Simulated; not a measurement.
# A bimetallic surface: Hf on Al(111), half in the top layer, both faces

Aim: core-level shifts, shell centres and work function of Hf on Al(111), half in the top layer, both faces. Spin–orbit coupling is left out of the bands throughout.

Method: DFT, LDA, plane-wave PAW, default files, scalar-relativistic.

**1. Set-up**

The cell holds 5 atoms: 5 Al. Its edges and angles: a = 2.857 Å, b = 2.857 Å, c = 23.330 Å, α = 90.0°, β = 90.0°, γ = 60.0°. It derives from Al. Vacuum lies along c.

**2. The clean face**

The clean face is the reference for what the added atoms change.

Contents of input.yaml:

```yaml
crystal:
  lattice:
    - [2.856711396, 0.0, 0.0]
    - [1.428355698, 2.4739846402, 0.0]
    - [0.0, 0.0, 23.3299803501]
  atoms:
    - { symbol: Al, position: [0.0, 0.0, 0.699956884] }
    - { symbol: Al, position: [0.666666667, 0.666666667, 0.599978442] }
    - { symbol: Al, position: [0.333333333, 0.333333333, 0.5] }
    - { symbol: Al, position: [0.0, 0.0, 0.400021558] }
    - { symbol: Al, position: [0.666666667, 0.666666667, 0.300043116] }
kpoints:
  mp_grid: { grid: [18, 18, 1] }
scf:
  occupations: { method: fermi_dirac, width: 0.05 }
  n_extra_bands: 12
hamiltonian:
  xc: lda
  pseudopotentials: { kind: paw }
output:
  forces: true
  write_potential: true
  volumetric_format: []
  dos:
    projected: true
    de: 0.05
    e_range: [-30, 12]
    method: { smearing: { sigma: 0.1, scheme: gaussian } }
relax:
  f_tol: 0.03
  max_steps: 50
  constraints: [{ sites: [2] }]
```

Run with:

```console
$ dft run input.yaml --threads 4 --pin off --max-ram 14336MiB --backend cpu --events-out ev --progress --plain --runs-dir out
```

Numbers of over 12 decimals in the logs are rounded to 6 here.

The program printed:

```text
scf.n_extra_bands = 12 over 8 filled bands (N_el = 15.0): the run solves 20 bands
Engine: dft, aarch64-unknown-linux-gnu
Pseudopotentials: kind: paw
Pseudopotential: Al, paw, valence charge 3, recommended cutoff 420 eV (normal), Al.paw
Functional definition: SPW92
  exchange = slater_x
  correlation = pw_c
Crystal: 5 atoms, lattice volume = 164.884 Å³
Basis set: ecut = 420 eV, 3233 PW (Γ)
Bands: 20, of which v1, the nominal top of the filled ones, is band 8 counted from 1 (7 counted from 0)
Symmetry: 12 space group operations
Space group: P-3m1 (ITA 164), of the structure as read, at distance tolerance 5.5e-5 Å
k-points: 37 of 324
Non-local potential: Al, projectors of the file, l = 0: 2, l = 1: 2, l = 2: 1
PAW form: soft (Blöchl's): semilocal exchange-correlation on the pseudo side does not see the compensation charge
PAW frozen core: Al, regenerated for the run's functional, and the local potential with it (the file was generated under x = pbe(κ = 0.804, μ = 0.219515), c = pbe(β = 0.066725))
PAW one-centre angular grid: Al, 110 points (default); XC on 64 Gauss nodes
Initial density: superposition of atomic densities (neutral atoms: chi_scale 0, normalization atom), corrected by the library's trained network
Initial wavefunctions: pseudopotential atomic-orbital guess
Functional: x = slater, c = lda
SCF iter   1: F=—  HF=-2563.489527 eV  |F-HF|=—  |Δ(HF+E_count)|=         —  Δρ=2.72e-3  dr2=5.91e-2  ethr=1.77e-3  ⟨swp⟩=9.0  Hψ=5847  notcnv=0  defer=51
preconditioner: auto → LDOS  [metal: Δε(μ)=0.076 eV  Ē_g=8.767 eV  σ=0.050 eV  W_gap=0.36  n_scr=12 (ndim 8)  ℏωp=11.2 eV  f_vac=0.394  D(μ)=1.87/eV (n_scr^D=10)  β→1.0]
SCF iter   2: F=—  HF=-2563.483316 eV  |F-HF|=—  |Δ(HF+E_count)|=   6.21e-3  Δρ=5.15e-4  dr2=1.27e-3  ethr=3.94e-4  ⟨swp⟩=2.1  Hψ=1200  notcnv=0  defer=164
SCF iter   3: F=—  HF=-2563.483531 eV  |F-HF|=—  |Δ(HF+E_count)|=   2.15e-4  Δρ=1.37e-4  dr2=2.26e-4  ethr=8.46e-6  ⟨swp⟩=2.6  Hψ=935  notcnv=0  defer=178
SCF iter   4: F=—  HF=-2563.483518 eV  |F-HF|=—  |Δ(HF+E_count)|=   1.25e-5  Δρ=3.61e-5  dr2=2.39e-5  ethr=1.51e-6  ⟨swp⟩=1.5  Hψ=666  notcnv=0  defer=177
iter 5 did not close the SCF: its close was put off for the readings that it lacked (scf_convergence_deferred on its scf_iter line)
SCF iter   5: F=-2563.483518 eV  HF=-2563.483518 eV  |F-HF|=3.17e-7  |Δ(HF+E_count)|=   1.24e-7  Δρ=9.81e-6  dr2=6.77e-7  ethr=1.60e-7  ⟨swp⟩=1.6  Hψ=641  notcnv=0  defer=177
SCF iter   6: F=-2563.483518 eV  HF=-2563.483518 eV  |F-HF|=7.58e-9  |Δ(HF+E_count)|=   1.56e-7  Δρ=1.89e-6  dr2=7.76e-9  ethr=4.51e-9  ⟨swp⟩=13.8  Hψ=5686  notcnv=0
SCF 1 converged in 6 iterations: F = -2563.483518 eV  dr2 = 7.76e-9
  greatest PAW one-centre occupation: 0.475 electrons in one spin orbital (limit 2), on the Al atom at site 4 (counted from 0), in its partial waves of l = 0
relax step   1: F+E_penalty+E_count = -2563.48351843 eV  Δ(F+E_penalty+E_count) = +0.000e0 eV  max|allowed force component| = 1.035e-1 eV/Å  Δτ_max = 0.0000 Å  (6 SCF iters, dr2 threshold 2.25e-5 eV, accepted)
Initial density: handed on by an earlier stage of this run
Initial wavefunctions: those handed on with the density
iter 1 solved again at ethr=1.03e-3 eV; its pass at ethr=3.10e-3 eV (dr2=1.55e-1 eV) is discarded
SCF iter   1: F=—  HF=-2563.503460 eV  |F-HF|=—  |Δ(HF+E_count)|=         —  Δρ=2.55e-3  dr2=1.64e-1  ethr=1.03e-3  ⟨swp⟩=1.1  Hψ=3926  notcnv=0  defer=157
preconditioner: auto → LDOS  [metal: Δε(μ)=0.009 eV  Ē_g=8.862 eV  σ=0.050 eV  W_gap=0.05  n_scr=12 (ndim 8)  ℏωp=11.2 eV  f_vac=0.406  D(μ)=2.11/eV (n_scr^D=10)  β→1.0]
SCF iter   2: F=—  HF=-2563.493497 eV  |F-HF|=—  |Δ(HF+E_count)|=   9.96e-3  Δρ=6.81e-4  dr2=2.12e-3  ethr=1.03e-3  ⟨swp⟩=1.5  Hψ=592  notcnv=0  defer=157
SCF iter   3: F=—  HF=-2563.492466 eV  |F-HF|=—  |Δ(HF+E_count)|=   1.03e-3  Δρ=2.07e-4  dr2=4.68e-4  ethr=1.41e-5  ⟨swp⟩=2.2  Hψ=920  notcnv=0  defer=168
SCF iter   4: F=—  HF=-2563.492422 eV  |F-HF|=—  |Δ(HF+E_count)|=   4.33e-5  Δρ=5.83e-5  dr2=5.49e-5  ethr=3.12e-6  ⟨swp⟩=1.2  Hψ=571  notcnv=0  defer=168
SCF iter   5: F=—  HF=-2563.492421 eV  |F-HF|=—  |Δ(HF+E_count)|=   1.89e-6  Δρ=9.03e-6  dr2=4.49e-7  ethr=3.66e-7  ⟨swp⟩=1.1  Hψ=743  notcnv=0  defer=185
SCF iter   6: F=-2563.492421 eV  HF=-2563.492421 eV  |F-HF|=2.94e-8  |Δ(HF+E_count)|=   4.85e-7  Δρ=3.06e-6  dr2=4.47e-8  ethr=6.67e-10  ⟨swp⟩=15.4  Hψ=4990  notcnv=0
SCF 2 converged in 6 iterations: F = -2563.492421 eV  dr2 = 4.47e-8
  greatest PAW one-centre occupation: 0.474 electrons in one spin orbital (limit 2), on the Al atom at site 4 (counted from 0), in its partial waves of l = 0
relax step   2: F+E_penalty+E_count = -2563.49242104 eV  Δ(F+E_penalty+E_count) = -8.903e-3 eV  max|allowed force component| = 4.892e-2 eV/Å  Δτ_max = 0.0984 Å  (6 SCF iters, accepted)
SCF iter   1: F=—  HF=-2563.494435 eV  |F-HF|=—  |Δ(HF+E_count)|=         —  Δρ=6.22e-4  dr2=1.00e-2  ethr=6.21e-4  ⟨swp⟩=3.5  Hψ=1934  notcnv=0  defer=189
preconditioner: auto → LDOS  [metal: Δε(μ)=0.021 eV  Ē_g=8.810 eV  σ=0.050 eV  W_gap=0.11  n_scr=12 (ndim 8)  ℏωp=11.2 eV  f_vac=0.397  D(μ)=1.65/eV (n_scr^D=10)  β→1.0]
SCF iter   2: F=—  HF=-2563.493867 eV  |F-HF|=—  |Δ(HF+E_count)|=   5.68e-4  Δρ=1.84e-4  dr2=9.11e-4  ethr=6.69e-5  ⟨swp⟩=1.4  Hψ=1055  notcnv=0  defer=189
SCF iter   3: F=—  HF=-2563.493755 eV  |F-HF|=—  |Δ(HF+E_count)|=   1.12e-4  Δρ=3.44e-5  dr2=1.90e-5  ethr=6.08e-6  ⟨swp⟩=2.2  Hψ=799  notcnv=0  defer=189
SCF iter   4: F=—  HF=-2563.493753 eV  |F-HF|=—  |Δ(HF+E_count)|=   1.41e-6  Δρ=7.06e-6  dr2=2.93e-7  ethr=1.26e-7  ⟨swp⟩=1.2  Hψ=589  notcnv=0  defer=189
SCF iter   5: F=-2563.493753 eV  HF=-2563.493753 eV  |F-HF|=1.30e-8  |Δ(HF+E_count)|=   1.26e-7  Δρ=1.87e-6  dr2=2.01e-8  ethr=6.67e-10  ⟨swp⟩=14.5  Hψ=5022  notcnv=0
SCF 3 converged in 5 iterations: F = -2563.493753 eV  dr2 = 2.01e-8
relax step   3: F+E_penalty+E_count = -2563.49375338 eV  Δ(F+E_penalty+E_count) = -1.332e-3 eV  max|allowed force component| = 2.732e-3 eV/Å  Δτ_max = 0.0229 Å  (5 SCF iters, accepted)
NSCF: frozen V_eff on 37 k-points
the band table was solved once a step of the walk had ended and its energy, with any forces and stress, was formed, with the checks that follow a solve (5702 applications of the Hamiltonian). They found nothing against the state; the energy, forces and stress were not computed again (output.eigenvalues in the input reference)
WARN: The output density's exchange-correlation potential varies sharply where the density is thin. Do not read a vacuum level from v_tot or v_xc, or from such a field of the output density. On a cell that repeats whose density bears no net charge and no dipole along the vacuum's axis use v_es (v_loc + v_h of the components); under efield.dipole_correction with no amplitude use v_es + v_field, which holds any externa [...]
SCF converged after 5 iterations
Free energy (F): -2563.493753 eV
Harris-Foulkes:  -2563.493753 eV  (|F-HF|=1.30e-8)
Internal energy: -2563.478698 eV  (E = F + TS)
E sigma→0 (E₀):  -2563.486226 eV
Entropy (-TS):   -0.015055 eV (-3.011 meV/atom)
Fermi energy:    1.772541 eV
--- Per-component energies (eV) ---
  E_band       = -36.872772
  E_kinetic    = 111.595247
  E_local      = -2873.942581  (includes V_loc(G=0)·N_el)
  E_nonlocal   = 55.412168
  E_hartree    = 1417.011693
  E_xc         = -194.855930
  E_vxc        = -144.091942  (∫ρ·V_xc dr)
  E_paw        = -2216.171153  (= ΣΔE_a)
  E_vpaw       = -19.866398  (= ΣTr[D̂ρ^β])
  E_aug_tail   = -0.000020  (compensation charges beyond the density's cutoff)
  E_ewald      = 1137.193295
  E_core_change = 0.278583  (= ΣΔE_core)
  E_smearing   = -0.015055  (= −TS)
  E_closure    = 0.000000  (closes the sum)
  Σ components = -2563.493753   (vs F -2563.493753, Δ=0.00e0)
--- Forces (eV/Å), atoms counted from 1 ---
  atom   1  Al    -0.00000000     0.00000000     0.00186112
  atom   2  Al    -0.00000000     0.00000000     0.00273151
  atom   3  Al    -0.00000000     0.00000000     0.00000000
  atom   4  Al     0.00000000    -0.00000000    -0.00273151
  atom   5  Al     0.00000000    -0.00000000    -0.00186112
  max |Σ_I F_I| component: 9.25e-18 eV/Å
--- Band table (eV; the first three rows and the last of 37) ---
  k-point 0: bands = [... 4 lower, -3.7508, -1.7234, 0.7710, 3.1098, 4.8992, 6.0455, 6.3039, 8.2392, ... 8 higher]
  k-point 1: bands = [... 4 lower, -3.6778, -1.6540, 0.8403, 3.1782, 4.9697, 6.1168, 6.3757, 8.3032, ... 8 higher]
  k-point 2: bands = [... 4 lower, -3.4591, -1.4459, 1.0476, 3.3815, 5.1778, 6.3271, 6.5869, 8.4257, ... 8 higher]
  k-point 36: bands = [... 4 lower, -0.6860, -0.6860, 0.1737, 0.1737, 0.7074, 1.5112, 2.4252, 2.4252, ... 8 higher]
--- Relaxed structure (3 steps of the walk, 3 accepted, 0 SCFs on fresh bases) ---
  F+E_penalty+E_count = -2563.49375338 eV   max|allowed force component| = 2.732e-3 eV/Å
  atoms:
    - { symbol: Al, position: [-4.043267520015156e-18, -1.1102230256591329e-18, 0.696722] }
    - { symbol: Al, position: [0.666667, 0.666667, 0.597588] }
    - { symbol: Al, position: [0.333333, 0.333333, 0.500000] }
    - { symbol: Al, position: [1.0568415462254312e-18, -1.110223025659132e-18, 0.402412] }
    - { symbol: Al, position: [0.666667, 0.666667, 0.303278] }
```

Elapsed: 4.2 s, on 4 threads of Arm Neoverse V2, shared host; peak memory 0.45 GiB.

Step by step:

```
step  energy less that of the first step (eV)  largest force component (eV/Å)
   1                                   0.0000                          0.1035
   2                                  -0.0089                          0.0489
   3                                  -0.0102                          0.0027
```

The run keeps the 12 symmetry operations that it works with, so distortions that break them were not tested.

The atoms that moved most (Å):

```
atom     dx     dy      dz  length
 Al5  0.000  0.000   0.075   0.075
 Al1  0.000  0.000  -0.075   0.075
 Al4  0.000  0.000   0.056   0.056
 Al2  0.000  0.000  -0.056   0.056
```

The relaxed structure:

```cif
data_structure
_symmetry_space_group_name_H-M 'P 1'
_symmetry_Int_Tables_number 1
_cell_length_a 2.8567
_cell_length_b 2.8567
_cell_length_c 23.3300
_cell_angle_alpha 90.000
_cell_angle_beta 90.000
_cell_angle_gamma 60.000
_cell_volume 164.88
loop_
_atom_site_label
_atom_site_type_symbol
_atom_site_fract_x
_atom_site_fract_y
_atom_site_fract_z
_atom_site_occupancy
Al1 Al 0.00000 0.00000 0.69672 1
Al2 Al 0.66667 0.66667 0.59759 1
Al3 Al 0.33333 0.33333 0.50000 1
Al4 Al 0.00000 0.00000 0.40241 1
Al5 Al 0.66667 0.66667 0.30328 1
```

This step gave:

```
free energy                                    : -2563.4938 eV
energy at zero smearing                        : -2563.4862 eV
smearing term TS                               : 0.01505 eV
Fermi energy                                   : 1.773 eV
symmetry operations                            : 12
zero of energy                                 : Fermi level
share of occupied states in no projected shell : 0.0152 of the occupied states in the window
DOS at the Fermi level                         : 1.718 states/eV/cell
work function, upper face                      : 4.283 eV
work function, lower face                      : 4.283 eV
```

The DOS has structure finer than the step of the table below, so its rows give means over 0.5 eV, whole bins alone (the curve runs from -12.7 to 5.92 eV). Peaks (eV: height): total 2.12: 3.55, 2.83: 3.36, 3.33: 4.17, 3.92: 3.11, 4.72: 4.25, 5.22: 3.85, 5.53: 3.94; Al 3p 2.12: 2.31, 2.83: 2.13, 3.33: 2.59, 3.92: 1.91, 4.62: 2.27, 5.22: 2.13, 5.53: 2.23; Al 3s -0.97: 0.868, -0.17: 0.884, 0.62: 0.798, 1.32: 0.830, 2.12: 0.914, 2.83: 0.844, 3.33: 0.937.

Table of DOS by E, zero at the Fermi level; means over each step; values in states/eV/cell:

```
E (eV)   total   Al 3p   Al 3s
 -11.5  3.8e-5  5.0e-6  3.3e-5
 -11.0   0.138  0.0319   0.106
 -10.5   0.318   0.128   0.190
 -10.0   0.559   0.278   0.280
  -9.5   0.638   0.369   0.268
  -9.0   0.821   0.494   0.326
  -8.5   0.828   0.518   0.308
  -8.0   0.953   0.619   0.332
  -7.5    1.18   0.756   0.416
  -7.0    1.12   0.717   0.398
  -6.5    1.38   0.911   0.462
  -6.0    1.03   0.679   0.347
  -5.5    1.72    1.09   0.610
  -5.0    1.38   0.851   0.520
  -4.5    1.69    1.10   0.580
  -4.0    1.43   0.937   0.478
  -3.5    1.87    1.29   0.554
  -3.0    1.99    1.44   0.516
  -2.5    1.91    1.47   0.410
  -2.0    1.81    1.32   0.451
  -1.5    1.77    1.25   0.476
  -1.0    2.13    1.38   0.689
  -0.5    2.15    1.37   0.695
   0.0    2.22    1.54   0.580
   0.5    2.33    1.50   0.703
   1.0    1.99    1.34   0.520
   1.5    2.52    1.58   0.751
   2.0    2.93    1.94   0.735
   2.5    2.00    1.32   0.481
   3.0    2.79    1.76   0.649
   3.5    3.01    1.85   0.651
   4.0    2.69    1.67   0.513
   4.5    3.65    2.04   0.593
   5.0    3.41    1.79   0.493
   5.5    3.56    1.95   0.452
```

Maxima picked by a test of local sharpness, so broad peaks and shoulders can be missing; peaks within 0.45 eV of a curve's cut are left out. Valence peaks, by row, the first 40 of 68 rows:

```
photon energy (eV)  binding energy (eV)  height (% of the maximum within 13 eV)  main shell  its share (%)
              21.2                   10                                   36.84       Al 3s          89.34
              21.2                 9.55                                   35.81       Al 3s          86.25
              21.2                  8.8                                    50.5       Al 3s          84.51
              21.2                 8.15                                   52.26       Al 3s          82.26
              21.2                 7.35                                   63.57       Al 3s          82.69
              21.2                 6.45                                   65.41       Al 3s          81.25
              21.2                 5.45                                   85.69       Al 3s          82.83
              21.2                  4.5                                    81.8       Al 3s          81.78
              21.2                 3.55                                   83.17       Al 3s           78.7
              21.2                    3                                   79.41       Al 3s          75.14
              21.2                 2.15                                   71.98       Al 3s          72.38
              21.2                  1.6                                   73.31       Al 3s          75.36
              21.2                 0.95                                     100       Al 3s          80.79
              21.2                  0.4                                   97.59       Al 3s           80.1
               100                 9.95                                   27.85       Al 3s          60.54
               100                  9.5                                    29.7       Al 3s          53.34
               100                  8.8                                    44.5       Al 3s          51.08
               100                 8.15                                    48.8       Al 3p          53.31
               100                  7.4                                   59.01       Al 3p          52.28
               100                 6.45                                   63.13       Al 3p          54.81
               100                 5.45                                   80.18       Al 3p          52.45
               100                  4.5                                   78.77       Al 3p          54.52
               100                 3.55                                   86.58       Al 3p          59.29
               100                    3                                   88.47       Al 3p          64.15
               100                 2.25                                   86.61       Al 3p          68.76
               100                  1.6                                   82.11       Al 3p          63.37
               100                 0.95                                     100       Al 3p          56.53
               100                 0.35                                   98.81       Al 3p          58.31
              1254                   10                                   38.11       Al 3s          91.63
              1254                 9.55                                   36.79       Al 3s          89.16
              1254                  8.8                                   51.23       Al 3s          87.64
              1254                 8.15                                   52.78       Al 3s          85.82
              1254                 7.35                                   64.04       Al 3s          86.11
              1254                 6.45                                   65.66       Al 3s          84.95
              1254                 5.45                                   86.29       Al 3s          86.32
              1254                  4.5                                   82.19       Al 3s          85.48
              1254                 3.55                                   82.78       Al 3s          82.89
              1254                    3                                   78.62       Al 3s          79.88
              1254                 2.15                                   70.53       Al 3s          77.51
              1254                  1.6                                   72.19       Al 3s          79.97
```

From the Fermi level. Table of planar mean, electrostatic potential by z:

z (Å), planar mean, electrostatic potential (eV) and a bar from the least value:
```
      0.0       4.28 ##############################
      0.5       4.28 ##############################
      1.0       4.28 ##############################
      1.5       4.28 ##############################
      2.0       4.28 ##############################
      2.5       4.28 ##############################
      3.0       4.28 ##############################
      3.5       4.28 ##############################
      4.0       4.26 ##############################
      4.5       4.19 ##############################
      5.0       3.97 #############################
      5.5       3.19 ###########################
      6.0       0.73 #####################
      6.5      -5.26 ######
      7.0      -7.31 
      7.5      -6.53 ##
      8.0      -1.47 ###############
      8.5      -1.82 ##############
      9.0      -6.79 ##
      9.5      -7.41 
     10.0      -5.04 ######
     10.5      -0.67 #################
     11.0      -4.43 ########
     11.5      -7.35 
     12.0      -6.99 #
     12.5      -2.43 #############
     13.0      -1.43 ###############
     13.5      -6.50 ##
     14.0      -7.44 
     14.5      -5.56 #####
     15.0      -0.67 #################
     15.5      -3.31 ###########
     16.0      -7.13 #
     16.5      -7.14 #
     17.0      -3.13 ###########
     17.5       1.91 ########################
     18.0       3.56 ############################
     18.5       4.08 #############################
     19.0       4.22 ##############################
     19.5       4.27 ##############################
     20.0       4.28 ##############################
     20.5       4.28 ##############################
     21.0       4.28 ##############################
     21.5       4.28 ##############################
     22.0       4.28 ##############################
     22.5       4.28 ##############################
     23.0       4.28 ##############################
```

The spectra weight each projected shell by its atomic cross section (Dirac–Hartree–Slater) and angular factor, for linear light with the analyser at 10° from the polarisation. Broadening, on top of any smearing of the DOS itself: a Gaussian of 0.3 eV and a Lorentzian of 0.1 eV plus 0 times the binding energy (full widths), Fermi edge at 20 K. Each atom is damped by exp[−depth/(λ cos θ)], θ = 30° from the normal, λ from the universal curve. Curves are cut 10 eV under the photon energy, above any shell that the free atom's threshold puts out of reach, or at the lower edge of the window: 11.2 eV at 21.2 eV, 12.7 eV at 100 eV, 12.7 eV at 1253.6 eV, 12.7 eV at 1486.7 eV and 12.7 eV at 5414.7 eV. Dipole terms alone, which is rough above 3 keV; no background, satellites or final-state effects.

(Part 1 of 6 ends here.)

[Logs are printed without paths, hosts, clocks, repeated set-up lines and the standing remarks that a program may print on its own settings, such as how far it seeks lower states.]

[Hosts, paths, dates, database ids (printed as entryN), source tags and the programs' standing remarks are cut or masked in the printed files.]

[Maps of the electrostatic potential energy from the program leave out the sawtooth potential of an applied field or a dipole correction, so their vacuum need not be flat; work functions include it.]
